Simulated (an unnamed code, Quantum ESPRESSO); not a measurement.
# Screening and band shifts of Ta2NF2 MXene, 1 layer, part 2 of 6

How does Ta2NF2 MXene, 1 layer respond to a gate-like field without added charge?

Quantum ESPRESSO 7.5; plane-wave DFT, PBE, GBRV ultrasoft pseudopotentials; geometry and cross-check by the unnamed code with PAW datasets.

So far: The structure; Relaxation with the unnamed code.

## Step 3: Self-consistent run: no field

The zero-field run is the reference. tefield and dipfield are on already, so that all runs share k-points and boundary.

Level of this step: plane-wave DFT, PBE, GBRV ultrasoft pseudopotentials (Quantum ESPRESSO 7.5).

f0.in reads:

```
&control
  prefix = 'f0'
  outdir = './out'
  pseudo_dir = './pseudo'
  calculation = 'scf'
  tprnfor = .true.
  tefield = .true.
  dipfield = .true.
/
&system
  ibrav = 0
  nat = 5
  ntyp = 3
  ecutwfc = 40
  ecutrho = 200
  occupations = 'smearing'
  smearing = 'fd'
  degauss = 0.004
  edir = 3
  emaxpos = 0.97
  eopreg = 0.04
  eamp = 0.0
/
&electrons
  conv_thr = 1e-09
  mixing_beta = 0.4
  electron_maxstep = 120
  mixing_mode = 'plain'
/
ATOMIC_SPECIES
  F   18.9984  f_pbe_v1.4.uspp.F.UPF
  Ta  180.9479  ta_pbe_v1.uspp.F.UPF
  N   14.0070  n_pbe_v1.2.uspp.F.UPF
CELL_PARAMETERS angstrom
  3.30397321965868 -0.00000000000000 0.00000000000000
  -1.65198660982934 2.86132474164788 -0.00000000000000
  0.00000000000000 0.00000000000000 21.58023969270000
ATOMIC_POSITIONS crystal
  F   0.333333333333 0.666666666667 0.392431033933
  Ta  0.666666666667 0.333333333333 0.454121243524
  N   -0.000000000000 -0.000000000000 0.499999999419
  Ta  0.333333333333 0.666666666667 0.545878755321
  F   0.666666666667 0.333333333333 0.607568967804
K_POINTS automatic
  12 12 1 0 0 0
```

Command:

```bash
$ OMP_NUM_THREADS=1 mpirun -n 4 pw.x -nk 4 -in f0.in > f0.out
```

Log:

```text
Program PWSCF v.7.5 starts
[citation notice left out]

     Parallel version (MPI & OpenMP), running on       4 processor cores
     Number of MPI processes:                 4
     Threads/MPI process:                     1

     MPI processes distributed on     1 nodes
[...]
Current dimensions of program PWSCF are:
     Max number of different atomic species (ntypx) = 10
     Max number of k-points (npk) =  40000
     Max angular momentum in pseudopotentials (lmaxx) =  4
     Presently no symmetry can be used with electric field

     K-points division:     npool     =       4
     Subspace diagonalization in iterative solution of the eigenvalue problem:
     a serial algorithm will be used

     G-vector sticks info
     --------------------
     sticks:   dense  smooth     PW     G-vecs:    dense   smooth      PW
     Sum         547     433    151                65541    47229    9209

     Using Slab Decomposition

     bravais-lattice index     =            0
     lattice parameter (alat)  =       6.2436  a.u.
     unit-cell volume          =    1376.7546 (a.u.)^3
     number of atoms/cell      =            5
     number of atomic types    =            3
     number of electrons       =        45.00
     number of Kohn-Sham states=           28
     kinetic-energy cutoff     =      40.0000  Ry
     charge density cutoff     =     200.0000  Ry
     scf convergence threshold =      1.0E-09
     mixing beta               =       0.4000
     number of iterations used =            8  plain     mixing
     Exchange-correlation= SLA  PW   PBE  PBE
                           (   1   4   3   4   0   0   0)

     celldm(1)=   6.243605  celldm(2)=   0.000000  celldm(3)=   0.000000
     celldm(4)=   0.000000  celldm(5)=   0.000000  celldm(6)=   0.000000

     crystal axes: (cart. coord. in units of alat)
               a(1) = (   1.000000  -0.000000   0.000000 )
               a(2) = (  -0.500000   0.866025  -0.000000 )
               a(3) = (   0.000000   0.000000   6.531602 )

     reciprocal axes: (cart. coord. in units 2 pi/alat)
               b(1) = (  1.000000  0.577350 -0.000000 )
               b(2) = (  0.000000  1.154701 -0.000000 )
               b(3) = (  0.000000  0.000000  0.153102 )

     PseudoPot. # 1 for F  read from file:
     ./pseudo/f_pbe_v1.4.uspp.F.UPF
     Pseudo is Ultrasoft, Zval =  7.0
     Generated by new atomic code, or converted to UPF format
     Using radial grid of  799 points,  4 beta functions with:
                l(1) =   0
                l(2) =   0
                l(3) =   1
                l(4) =   1
     Q(r) pseudized with  8 coefficients,  rinner =    0.950   0.950   0.950

     PseudoPot. # 2 for Ta read from file:
     ./pseudo/ta_pbe_v1.uspp.F.UPF
     Pseudo is Ultrasoft + core correction, Zval = 13.0
     Generated by new atomic code, or converted to UPF format
     Using radial grid of  921 points,  7 beta functions with:
                l(1) =   0
                l(2) =   0
                l(3) =   1
                l(4) =   1
                l(5) =   2
                l(6) =   2
                l(7) =   3
     Q(r) pseudized with  6 coefficients,  rinner =    1.300   1.300   1.300
                                                       1.300   1.300   1.300
                                                       1.300

     PseudoPot. # 3 for N  read from file:
     ./pseudo/n_pbe_v1.2.uspp.F.UPF
     Pseudo is Ultrasoft + core correction, Zval =  5.0
     Generated by new atomic code, or converted to UPF format
     Using radial grid of  729 points,  4 beta functions with:
                l(1) =   0
                l(2) =   0
                l(3) =   1
                l(4) =   1
     Q(r) pseudized with  8 coefficients,  rinner =    0.900   0.900   0.900

     atomic species   valence    mass     pseudopotential
     F                 7.00    18.99840     F ( 1.00)
     Ta               13.00   180.94790     Ta( 1.00)
     N                 5.00    14.00700     N ( 1.00)

     No symmetry found

   Cartesian axes

     site n.     atom                  positions (alat units)
         1        F      tau(   1) = (  -0.0000000   0.5773503   2.5632035  )
         2        Ta     tau(   2) = (   0.5000000   0.2886751   2.9661394  )
         3        N      tau(   3) = (   0.0000000   0.0000000   3.2658012  )
         4        Ta     tau(   4) = (  -0.0000000   0.5773503   3.5654630  )
         5        F      tau(   5) = (   0.5000000   0.2886751   3.9683990  )

     number of k points=    74  Fermi-Dirac smearing, width (Ry)=  0.0040
                       cart. coord. in units 2pi/alat
        k(    1) = (   0.0000000   0.0000000   0.0000000), wk =   0.0138889
        k(    2) = (   0.0000000   0.0962250   0.0000000), wk =   0.0277778
        k(    3) = (   0.0000000   0.1924501   0.0000000), wk =   0.0277778
        k(    4) = (   0.0000000   0.2886751   0.0000000), wk =   0.0277778
        k(    5) = (   0.0000000   0.3849002   0.0000000), wk =   0.0277778
        k(    6) = (   0.0000000   0.4811252   0.0000000), wk =   0.0277778
        k(    7) = (   0.0000000  -0.5773503   0.0000000), wk =   0.0138889
        k(    8) = (   0.0833333   0.0481125   0.0000000), wk =   0.0277778
        k(    9) = (   0.0833333   0.1443376   0.0000000), wk =   0.0277778
        k(   10) = (   0.0833333   0.2405626   0.0000000), wk =   0.0277778
[...]
k(   74) = (  -0.5000000  -0.8660254   0.0000000), wk =   0.0138889

     Dense  grid:    65541 G-vectors     FFT dimensions: (  30,  30, 192)

     Smooth grid:    47229 G-vectors     FFT dimensions: (  25,  25, 180)

     Initial potential from superposition of free atoms

     starting charge      44.9978, renormalised to      45.0000

     negative rho (up, down):  1.841E-01 0.000E+00

     Adding external electric field

     Computed dipole along edir(3) :
        Dipole               -0.0000 Ry au,         -0.0000 Debye
        Dipole field         -0.0000 Ry au,

        Potential amp.        0.0000 Ry
        Total length         39.1495 bohr

     Starting wfcs are   38 randomized atomic wfcs

     Self-consistent Calculation

     iteration #  1     ecut=    40.00 Ry     beta= 0.40
     Davidson diagonalization with overlap
     ethr =  1.00E-02,  avg # of iterations =  2.0

[...]
estimated scf accuracy    <       0.00094954 Ry

     iteration #  6     ecut=    40.00 Ry     beta= 0.40
[...]
negative rho (up, down):  1.913E-01 0.000E+00

[...]
Dipole                0.0004 Ry au,          0.0010 Debye
[...]
total energy              =    -401.37438792 Ry
     estimated scf accuracy    <       0.01776893 Ry

     iteration #  7     ecut=    40.00 Ry     beta= 0.40
[...]
negative rho (up, down):  1.914E-01 0.000E+00

[...]
Dipole                0.0005 Ry au,          0.0012 Debye
[...]
total energy              =    -401.37514112 Ry
     estimated scf accuracy    <       0.00013327 Ry

     iteration #  8     ecut=    40.00 Ry     beta= 0.40
[...]
negative rho (up, down):  1.914E-01 0.000E+00

[...]
Dipole               -0.0000 Ry au,         -0.0000 Debye
[...]
total energy              =    -401.37518056 Ry
     estimated scf accuracy    <       0.00001642 Ry

     iteration #  9     ecut=    40.00 Ry     beta= 0.40
[...]
negative rho (up, down):  1.914E-01 0.000E+00

[...]
Dipole                0.0001 Ry au,          0.0002 Debye
[...]
total energy              =    -401.37518059 Ry
     estimated scf accuracy    <       0.00000517 Ry

     iteration # 10     ecut=    40.00 Ry     beta= 0.40
[...]
negative rho (up, down):  1.914E-01 0.000E+00

[...]
Dipole                0.0000 Ry au,          0.0001 Debye
[...]
total energy              =    -401.37518079 Ry
     estimated scf accuracy    <       0.00000070 Ry

     iteration # 11     ecut=    40.00 Ry     beta= 0.40
[...]
negative rho (up, down):  1.914E-01 0.000E+00

[...]
Dipole               -0.0000 Ry au,         -0.0000 Debye
[...]
total energy              =    -401.37518102 Ry
     estimated scf accuracy    <       0.00000011 Ry

     iteration # 12     ecut=    40.00 Ry     beta= 0.40
[...]
negative rho (up, down):  1.914E-01 0.000E+00

[...]
Dipole                0.0000 Ry au,          0.0000 Debye
[...]
total energy              =    -401.37518102 Ry
     estimated scf accuracy    <          8.4E-09 Ry

     iteration # 13     ecut=    40.00 Ry     beta= 0.40
[...]
negative rho (up, down):  1.914E-01 0.000E+00

[...]
Dipole                0.0000 Ry au,          0.0000 Debye
[...]
total energy              =    -401.37518103 Ry
     estimated scf accuracy    <          2.3E-09 Ry

     iteration # 14     ecut=    40.00 Ry     beta= 0.40
[...]
negative rho (up, down):  1.914E-01 0.000E+00

[...]
Dipole                0.0000 Ry au,          0.0000 Debye
[...]
total energy              =    -401.37518103 Ry
     estimated scf accuracy    <          1.0E-09 Ry

     iteration # 15     ecut=    40.00 Ry     beta= 0.40
[...]
negative rho (up, down):  1.914E-01 0.000E+00

[...]
Dipole                0.0000 Ry au,          0.0000 Debye
[...]
End of self-consistent calculation

          k = 0.0000 0.0000 0.0000 (  5903 PWs)   bands (ev):

   -67.3484 -67.2218 -34.3454 -33.8468 -33.8468 -33.6051 -33.6051 -33.4909
   -23.9817 -23.9264 -15.6253  -7.5166  -6.5200  -6.5200  -5.6066  -5.4373
    -5.4373  -4.4086  -4.4086  -4.2369  -0.3103  -0.3103   1.4231   2.0003
     3.3220   3.7535   3.7535   4.3588

          k = 0.0000 0.0962 0.0000 (  5911 PWs)   bands (ev):

   -67.3454 -67.2226 -34.3400 -33.8942 -33.8612 -33.6216 -33.6022 -33.4768
   -23.9689 -23.9206 -15.5908  -7.3986  -6.6014  -6.4550  -5.5515  -5.5022
    -5.4421  -4.5646  -4.4642  -4.2081  -0.4706  -0.1746   1.6069   2.3220
     3.1042   3.3070   3.7379   4.4005

          k = 0.0000 0.1925 0.0000 (  5871 PWs)   bands (ev):

   -67.3367 -67.2251 -34.3290 -34.0053 -33.8976 -33.6615 -33.5967 -33.4551
   -23.9366 -23.9050 -15.4961  -7.1172  -6.6736  -6.2843  -5.7877  -5.5168
    -5.4614  -4.7409  -4.5889  -4.1882  -0.7911   0.2067   1.7746   2.7928
     2.9970   3.2580   3.7764   4.6326

          k = 0.0000 0.2887 0.0000 (  5889 PWs)   bands (ev):

   -67.3238 -67.2295 -34.3293 -34.1328 -33.9432 -33.6971 -33.5938 -33.4509
   -23.8983 -23.8848 -15.3657  -7.0315  -6.4275  -6.0809  -5.9839  -5.8303
    -5.5003  -4.6895  -4.6525  -4.2411  -1.1260   0.7706   1.6464   2.8586
     3.4236   3.9315   3.9780   5.1609

          k = 0.0000 0.3849 0.0000 (  5893 PWs)   bands (ev):

   -67.3090 -67.2359 -34.3624 -34.2314 -33.9854 -33.7011 -33.5938 -33.4701
   -23.8682 -23.8638 -15.2340  -7.2275  -6.1994  -6.0192  -5.9477  -5.8529
    -5.5366  -4.6974  -4.5914  -4.3058  -1.4182   1.4294   1.6986   3.1639
     3.6575   4.1615   4.6370   5.2936

          k = 0.0000 0.4811 0.0000 (  5893 PWs)   bands (ev):

   -67.2954 -67.2433 -34.4168 -34.2793 -34.0149 -33.6746 -33.5953 -33.5050
   -23.8549 -23.8440 -15.1367  -7.4710  -6.2314  -5.9225  -5.8790  -5.6629
    -5.5419  -4.6395  -4.6279  -4.2820  -1.6179   2.0365   2.0497   3.3875
     3.6707   4.3077   4.9695   5.1534

[...]
the Fermi energy is     2.0947 ev

!    total energy              =    -401.37518103 Ry
     estimated scf accuracy    <          1.5E-11 Ry
     smearing contrib. (-TS)   =      -0.00137676 Ry
     internal energy E=F+TS    =    -401.37380427 Ry

     The total energy is F=E-TS. E is the sum of the following terms:
     one-electron contribution =   -2954.48921472 Ry
     hartree contribution      =    1480.43614992 Ry
     xc contribution           =    -108.79173463 Ry
     ewald contribution        =    1181.47099516 Ry
     electric field correction =       0.00000000 Ry

     convergence has been achieved in  15 iterations

     negative rho (up, down):  1.914E-01 0.000E+00

     Forces acting on atoms (cartesian axes, Ry/au):

     atom    1 type  1   force =     0.00000000    0.00000000    0.00026462
     atom    2 type  2   force =     0.00000001    0.00000001   -0.00132710
     atom    3 type  3   force =    -0.00000000   -0.00000001   -0.00000034
     atom    4 type  2   force =    -0.00000000   -0.00000000    0.00132744
     atom    5 type  1   force =    -0.00000000   -0.00000000   -0.00026462

     Total force =     0.001914     Total SCF correction =     0.000011

[...]
=------------------------------------------------------------------------------=
   JOB DONE.
=------------------------------------------------------------------------------=
[key lines of the parts left out:]
Dipole field          0.0000 Ry au,
```

Hardware: 4 MPI ranks of Arm Neoverse V2, shared host.

This step gave:

| Property | Result |
| --- | --- |
| free energy | -5460.9875 eV |
| energy at zero smearing | -5460.9782 eV |
| Fermi energy | 2.095 eV |
| dipole along the normal | 0 e·Å |

The run needed 15 iterations to bring the estimated error under 1e-09 Ry; the largest force on any atom, held or free, is 0.03 eV/Å.

## Step 4: Potential by pp.x

plot_num = 11 writes the bare and Hartree potential. It leaves out exchange and correlation, which fade slowly, so it flattens close to the surface.

f0.pot.in reads:

```
&inputpp
  prefix = 'f0'
  outdir = './out'
  filplot = 'f0.pot.dat'
  plot_num = 11
/
```

Command:

```bash
$ OMP_NUM_THREADS=1 mpirun -n 4 pp.x -in f0.pot.in > f0.pot.out
```

Read from the output:

```
work function of the upper face                                       : 3.682 eV
slope of the potential above                                          : 4.81e-5 eV/Å
upper vacuum line continued to the top atoms, over the Fermi level    : 3.682 eV
work function of the lower face                                       : 3.682 eV
slope of the potential below                                          : -4.12e-5 eV/Å
lower vacuum line continued to the bottom atoms, over the Fermi level : 3.682 eV
```

The vacuum is flat to 0.1 meV/Å, so its level is well defined. Inside the slab the curve depends on the local part of the pseudopotentials; only the vacuum level has a meaning of its own.

[end of part 2 of 6]

[Logs are printed without paths, hosts, clocks, repeated set-up lines and the standing remarks that a program may print on its own settings, such as how far it seeks lower states.]

[Hosts, paths, dates, database ids (printed as entryN), source tags and the programs' standing remarks are cut or masked in the printed files.]

[Maps of the electrostatic potential energy from the unnamed code leave out the sawtooth potential of an applied field or a dipole correction, so their vacuum need not be flat; planar profiles and work functions include it.]
